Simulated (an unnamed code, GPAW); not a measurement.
# A 6-layer slab of Re(0001): converging a work function, part 2 of 3

Aim: the settings at which the work function of a 6-layer slab of Re(0001) stops moving.

GPAW 26.7.0 and the unnamed code; unnamed-code plane waves; slab in vacuum with a dipole correction, relaxation (the session's first sound run).

So far, upper work function (eV): step 2 (relaxing the atoms) 4.92.

## (3) Plane waves, PBE

The work function is the vacuum plateau of the electrostatic potential less the Fermi level; a dipole layer lets the two faces have plateaus of their own.

This step: GPAW, PAW setups; slab in vacuum (GPAW 26.7.0).

File run.py:

```python
import json
import numpy as np
from ase import Atoms
from gpaw import GPAW, PW

slab = Atoms(
    ['Re', 'Re', 'Re', 'Re', 'Re', 'Re'],
    positions=[
        [2.76000, 1.59349, 9.00000],
        [0.00000, 0.00000, 11.22870],
        [2.76000, 1.59349, 13.45740],
        [-0.00000, -0.00000, 15.66228],
        [2.76000, 1.59349, 17.98276],
        [-0.00000, -0.00000, 20.09918]],
    cell=[[2.76, 0.0, 0.0], [1.38, 2.39023, 0.0], [0.0, 0.0, 29.1435]],
    pbc=[True, True, False])

slab.calc = GPAW(mode=PW(400), xc='PBE', kpts={'size': (13, 13, 1), 'gamma': True},
                 occupations={'name': 'fermi-dirac', 'width': 0.1}, nbands='140%',
                 convergence={'density': 1e-05}, maxiter=200,
                 poissonsolver={'dipolelayer': 'xy'},
                 symmetry={'tolerance': 1e-3}, txt='slab.txt')
result = {}
energy = slab.get_potential_energy()
fermi = slab.calc.get_fermi_level()
v = slab.calc.get_electrostatic_potential().mean((0, 1)) - fermi
n = slab.calc.get_pseudo_density().mean((0, 1))
L = slab.cell[2, 2]
z = np.arange(len(v)) * L / len(v)
low, high = slab.positions[:, 2].min(), slab.positions[:, 2].max()
below, above = np.interp([low - 6.8, high + 6.8], z, v)
slopes = [np.interp(x, z, np.gradient(v, z)) for x in (low - 6.8, high + 6.8)]
eps = np.array([[slab.calc.get_eigenvalues(k, s) for k in range(len(slab.calc.get_ibz_k_points()))]
                for s in range(slab.calc.get_number_of_spins())]) - fermi
top, bottom = eps[eps < 0].max(), eps[eps > 0].min()
dipole = slab.get_dipole_moment()[2]
print(f'energy {energy:.4f} eV, Fermi level {fermi:.4f} eV, dipole {dipole:.5f} e A')
print(f'potential 6.8 A off the faces, from the Fermi level: lower {below:.4f} eV, upper {above:.4f} eV')
print(f'slope of the potential there: lower {slopes[0]:.5f}, upper {slopes[1]:.5f} eV/A')
print(f'nearest levels on the mesh: {top:.4f} and {bottom:.4f} eV')
print('magnetic moment', round(slab.get_magnetic_moment(), 3))
result.update(energy=energy, fermi=fermi, dipole=dipole, below=below, above=above, slopes=slopes, edges=[top, bottom],
              z=z.tolist(), v=v.tolist(), n=n.tolist(), positions=slab.positions.tolist(),
              forces=slab.get_forces(apply_constraint=False).tolist(), moments=slab.get_magnetic_moments().tolist())
json.dump(result, open('result.json', 'w'))
```

Started as:

```bash
$ OMP_NUM_THREADS=1 OPENBLAS_NUM_THREADS=1 python run.py
```

Output:

```text
energy -67.4728 eV, Fermi level 3.9831 eV, dipole 0.00381 e A
potential 6.8 A off the faces, from the Fermi level: lower 5.0227 eV, upper 4.9178 eV
slope of the potential there: lower -0.00007, upper 0.00007 eV/A
nearest levels on the mesh: -0.0293 and 0.0075 eV
magnetic moment 0.0
```

This step gave:

```
dipole along the normal                    : 0.003805 e·Å
levels nearest the Fermi level on the mesh : -0.02932, 0.007468 eV from the Fermi level
upper work function                        : 4.918 eV
lower work function                        : 5.023 eV
```

The electrostatic potential energy of an electron (without an applied field's), less the Fermi level, planar mean oscillates, so the rows of the table below give means over windows of 2.21 Å about each position, cut where the curve ends. Its maxima inside the range that stand out by 2 % of the span (Å: eV): 10.1: -2.16, 12.3: -2.33, 14.6: -2.36, 16.8: -1.41, 19.0: -3.36. Its minima: 9.0: -29.1, 11.2: -29.6, 13.5: -29.3, 15.7: -29.4, 18.0: -29.4, 20.1: -29.2.

The electrostatic potential energy of an electron (without an applied field's), less the Fermi level, planar mean by z; means over each step:

```tsv
z (Å)	electrostatic potential energy of an electron (without an applied field's), less the Fermi level, planar mean (eV)
1.10	5.02
3.31	5.02
5.53	4.99
7.73	-2.86
9.95	-14.3
12.16	-14.3
14.37	-14.5
16.57	-13.2
18.79	-15.6
21.00	-8.34
23.21	4.83
25.41	4.92
27.62	4.92
```

The pseudo valence density, planar mean oscillates, so the rows of the table below give means over windows of 2.16 Å about each position, cut where the curve ends. Its maxima inside the range that stand out by 2 % of the span (Å: e/Å³): 9.1: 1.73, 11.2: 1.77, 13.4: 1.73, 15.8: 1.70, 17.9: 1.74, 20.1: 1.76. Its minima: 10.1: 0.387, 12.3: 0.379, 14.5: 0.401, 16.8: 0.336, 19.0: 0.446.

Table of pseudo valence density, planar mean by z; means over each step:

z (Å), pseudo valence density, planar mean (e/Å³) and a bar:
```
     3.24       0.00 
     5.40       0.00 
     7.56       0.21 #######
     9.72       0.88 #############################
    11.88       0.88 #############################
    14.04       0.90 #############################
    16.20       0.87 ############################
    18.36       0.92 ##############################
    20.52       0.81 ##########################
    22.68       0.01 
    24.84       0.00
```

Force by atom:

```tsv
atom	x (eV/Å)	y (eV/Å)	z (eV/Å)	size
Re1	0.00	0.00	0.98	0.98
Re2	0.00	0.00	-1.53	1.53
Re3	0.00	0.00	0.57	0.57
Re4	0.00	0.00	0.01	0.01
Re5	0.00	0.00	-0.02	0.02
Re6	0.00	0.00	0.00	0.00
```

The potential is flat to 7.2e-5 eV/Å where it is read, so the vacuum is wide enough. The geometry is the other program's minimum; here the largest force on a free atom is 0.025 eV/Å.

## (4) Cutoff 200

The cutoff limits how sharply the smooth valence waves can vary, which tells mostly near the atoms.

Edit run.py of step 3 so:

```diff
@@ -17,3 +17,3 @@
 
-slab.calc = GPAW(mode=PW(400), xc='PBE', kpts={'size': (13, 13, 1), 'gamma': True},
+slab.calc = GPAW(mode=PW(200), xc='PBE', kpts={'size': (13, 13, 1), 'gamma': True},
                  occupations={'name': 'fermi-dirac', 'width': 0.1}, nbands='140%',
```

Output:

```text
energy -65.3857 eV, Fermi level 4.0029 eV, dipole 0.00350 e A
potential 6.8 A off the faces, from the Fermi level: lower 5.0408 eV, upper 4.9362 eV
slope of the potential there: lower -0.00080, upper -0.00003 eV/A
nearest levels on the mesh: -0.0401 and 0.0174 eV
magnetic moment 0.0
```

The run finished. A setting was moved off its sound value on purpose, so it serves as a test and not as the result.

The fault put into the input: a cutoff under that of the base run: the energy of the cell lies 2.1 eV from the base value (ecut = 200).

Side by side:

```tsv
quantity	this run	sound run	difference
dipole along the normal (e·Å)	0.0035023	0.0038055	-3.0e-4
upper work function (eV)	4.9362	4.9178	0.0185
lower work function (eV)	5.0408	5.0227	0.0181
```

## (5) Cutoff 300

The cutoff limits how sharply the smooth valence waves can vary, which tells mostly near the atoms.

Edit run.py of step 4 so:

```diff
@@ -17,3 +17,3 @@
 
-slab.calc = GPAW(mode=PW(200), xc='PBE', kpts={'size': (13, 13, 1), 'gamma': True},
+slab.calc = GPAW(mode=PW(300), xc='PBE', kpts={'size': (13, 13, 1), 'gamma': True},
                  occupations={'name': 'fermi-dirac', 'width': 0.1}, nbands='140%',
```

Output:

```text
energy -66.7931 eV, Fermi level 3.9874 eV, dipole 0.00380 e A
potential 6.8 A off the faces, from the Fermi level: lower 5.0256 eV, upper 4.9198 eV
slope of the potential there: lower -0.00022, upper 0.00013 eV/A
nearest levels on the mesh: -0.0295 and 0.0097 eV
magnetic moment 0.0
```

The run finished. A setting was moved off its sound value on purpose, so it serves as a test and not as the result.

The fault put into the input: a cutoff under that of the base run: the energy of the cell lies 0.68 eV from the base value (ecut = 300).

Side by side:

```tsv
quantity	this run	sound run	difference
dipole along the normal (e·Å)	0.0038037	0.0038055	-1.8e-6
upper work function (eV)	4.9198	4.9178	0.00209
lower work function (eV)	5.0256	5.0227	0.00293
```

## (6) Cutoff 700: ecut = 700

The cutoff limits how sharply the smooth valence waves can vary, which tells mostly near the atoms.

Edit run.py of step 5 so:

```diff
@@ -17,3 +17,3 @@
 
-slab.calc = GPAW(mode=PW(300), xc='PBE', kpts={'size': (13, 13, 1), 'gamma': True},
+slab.calc = GPAW(mode=PW(700), xc='PBE', kpts={'size': (13, 13, 1), 'gamma': True},
                  occupations={'name': 'fermi-dirac', 'width': 0.1}, nbands='140%',
```

Output:

```text
energy -67.6859 eV, Fermi level 3.9824 eV, dipole 0.00379 e A
potential 6.8 A off the faces, from the Fermi level: lower 5.0235 eV, upper 4.9191 eV
slope of the potential there: lower -0.00004, upper 0.00003 eV/A
nearest levels on the mesh: -0.0303 and 0.0086 eV
magnetic moment 0.0
```

This step gave:

| Quantity | Value |
| --- | --- |
| dipole along the normal | 0.003793 e·Å |
| levels nearest the Fermi level on the mesh | -0.03029, 0.008580 eV from the Fermi level |
| upper work function | 4.919 eV |
| lower work function | 5.024 eV |

The electrostatic potential energy of an electron (without an applied field's), less the Fermi level, planar mean oscillates, so the rows of the table below give means over windows of 2.23 Å about each position, cut where the curve ends. Its maxima inside the range that stand out by 2 % of the span (Å: eV): 10.1: -2.13, 12.3: -2.33, 14.6: -2.36, 16.8: -1.41, 19.0: -3.29. Its minima: 9.1: -29.0, 11.3: -29.5, 13.4: -29.4, 15.6: -29.3, 18.0: -29.5, 20.2: -28.9.

The electrostatic potential energy of an electron (without an applied field's), less the Fermi level, planar mean by z; means over each step:

z (Å), electrostatic potential energy of an electron (without an applied field's), less the Fermi level, planar mean (eV) and a bar from the least value:
```
     1.11        5.0 ##############################
     3.34        5.0 ##############################
     5.57        5.0 ##############################
     7.80       -4.0 #################
    10.03      -14.4 ##
    12.26      -14.5 ##
    14.49      -14.7 ##
    16.72      -13.1 ####
    18.95      -15.9 
    21.18       -5.6 ###############
    23.41        4.9 ##############################
    25.64        4.9 ##############################
    27.87        4.9 ##############################
```

The pseudo valence density, planar mean oscillates, so the rows of the table below give means over windows of 2.27 Å about each position, cut where the curve ends. Its maxima inside the range that stand out by 2 % of the span (Å: e/Å³): 9.1: 1.73, 11.2: 1.74, 13.4: 1.76, 15.7: 1.76, 18.0: 1.77, 20.1: 1.76. Its minima: 10.2: 0.391, 12.3: 0.379, 14.6: 0.394, 16.8: 0.336, 19.1: 0.449.

Table of pseudo valence density, planar mean by z; means over each step:

z (Å), pseudo valence density, planar mean (e/Å³) and a bar:
```
     3.41       0.00 
     5.68       0.00 
     7.95       0.49 ###############
    10.22       0.90 ############################
    12.49       0.90 ############################
    14.76       0.91 ############################
    17.03       0.84 ##########################
    19.30       0.96 ##############################
    21.57       0.21 #######
    23.84       0.00 
    26.11       0.00
```

Force by atom:

```tsv
atom	x (eV/Å)	y (eV/Å)	z (eV/Å)	size
Re1	0.00	0.00	0.98	0.98
Re2	0.00	0.00	-1.53	1.53
Re3	0.00	0.00	0.57	0.57
Re4	0.00	0.00	0.01	0.01
Re5	0.00	0.00	-0.02	0.02
Re6	0.00	0.00	-0.01	0.01
```

The upper face's work function is 4.919 eV, against 4.918 eV in the first plane-wave PBE run at this geometry.

## (7) K mesh 4×4

The mesh in the plane samples the bands: a metal's Fermi level needs it dense, and band edges must lie on it.

Edit run.py of step 6 so:

```diff
@@ -17,3 +17,3 @@
 
-slab.calc = GPAW(mode=PW(700), xc='PBE', kpts={'size': (13, 13, 1), 'gamma': True},
+slab.calc = GPAW(mode=PW(400), xc='PBE', kpts={'size': (4, 4, 1), 'gamma': True},
                  occupations={'name': 'fermi-dirac', 'width': 0.1}, nbands='140%',
```

Output:

```text
energy -67.7793 eV, Fermi level 4.2799 eV, dipole 0.00673 e A
potential 6.8 A off the faces, from the Fermi level: lower 4.6931 eV, upper 4.5078 eV
slope of the potential there: lower -0.00008, upper 0.00007 eV/A
nearest levels on the mesh: -0.2020 and 0.0210 eV
magnetic moment 0.0
```

The run finished with changed settings (kpts = [4, 4]); it serves as a test.

The two runs compared:

```tsv
quantity	this run	sound run	difference
dipole along the normal (e·Å)	0.0067325	0.0038055	0.00293
upper work function (eV)	4.5078	4.9178	-0.410
lower work function (eV)	4.6931	5.0227	-0.330
```

The two runs differ clearly in the upper work function: 4.51 eV against 4.92 eV.

## (8) K mesh 8×8

The mesh in the plane samples the bands: a metal's Fermi level needs it dense, and band edges must lie on it.

Edit run.py of step 7 so:

```diff
@@ -17,3 +17,3 @@
 
-slab.calc = GPAW(mode=PW(400), xc='PBE', kpts={'size': (4, 4, 1), 'gamma': True},
+slab.calc = GPAW(mode=PW(400), xc='PBE', kpts={'size': (8, 8, 1), 'gamma': True},
                  occupations={'name': 'fermi-dirac', 'width': 0.1}, nbands='140%',
```

Output:

```text
energy -67.3925 eV, Fermi level 3.9923 eV, dipole 0.00298 e A
potential 6.8 A off the faces, from the Fermi level: lower 5.0152 eV, upper 4.9328 eV
slope of the potential there: lower -0.00006, upper 0.00006 eV/A
nearest levels on the mesh: -0.0318 and 0.0342 eV
magnetic moment 0.0
```

The run finished with changed settings (kpts = [8, 8]); it serves as a test.

The two runs compared:

```tsv
quantity	this run	sound run	difference
upper work function (eV)	4.9328	4.9178	0.0151
lower work function (eV)	5.0152	5.0227	-0.00753
```

## (9) K mesh 20×20: kpts = [20, 20]

The mesh in the plane samples the bands: a metal's Fermi level needs it dense, and band edges must lie on it.

Edit run.py of step 8 so:

```diff
@@ -17,3 +17,3 @@
 
-slab.calc = GPAW(mode=PW(400), xc='PBE', kpts={'size': (8, 8, 1), 'gamma': True},
+slab.calc = GPAW(mode=PW(400), xc='PBE', kpts={'size': (20, 20, 1), 'gamma': True},
                  occupations={'name': 'fermi-dirac', 'width': 0.1}, nbands='140%',
```

Output:

```text
energy -67.4653 eV, Fermi level 3.9673 eV, dipole 0.00353 e A
potential 6.8 A off the faces, from the Fermi level: lower 5.0371 eV, upper 4.9396 eV
slope of the potential there: lower -0.00007, upper 0.00007 eV/A
nearest levels on the mesh: -0.0159 and 0.0085 eV
magnetic moment 0.0
```

Numbers from this step:

```
dipole along the normal                    : 0.003535 e·Å
levels nearest the Fermi level on the mesh : -0.01588, 0.008539 eV from the Fermi level
upper work function                        : 4.940 eV
lower work function                        : 5.037 eV
```

The electrostatic potential energy of an electron (without an applied field's), less the Fermi level, planar mean oscillates, so the rows of the table below give means over windows of 2.21 Å about each position, cut where the curve ends. Its maxima inside the range that stand out by 2 % of the span (Å: eV): 10.1: -2.16, 12.3: -2.32, 14.6: -2.35, 16.8: -1.40, 19.0: -3.35. Its minima: 9.0: -29.1, 11.2: -29.6, 13.5: -29.3, 15.7: -29.4, 18.0: -29.4, 20.1: -29.2.

Electrostatic potential energy of an electron (without an applied field's), less the Fermi level, planar mean against z; means over each step:

```tsv
z (Å)	electrostatic potential energy of an electron (without an applied field's), less the Fermi level, planar mean (eV)
1.10	5.03
3.31	5.04
5.53	5.00
7.73	-2.84
9.95	-14.2
12.16	-14.3
14.37	-14.5
16.57	-13.2
18.79	-15.6
21.00	-8.31
23.21	4.85
25.41	4.94
27.62	4.94
```

The upper face's work function is 4.940 eV, against 4.918 eV in the first plane-wave PBE run at this geometry.

(Continued in part 3 of 3.)

[Logs are printed without paths, hosts, clocks, repeated set-up lines and the standing remarks that a program may print on its own settings, such as how far it seeks lower states.]

[Hosts, paths, dates, database ids (printed as entryN), source tags and the programs' standing remarks are cut or masked in the printed files.]
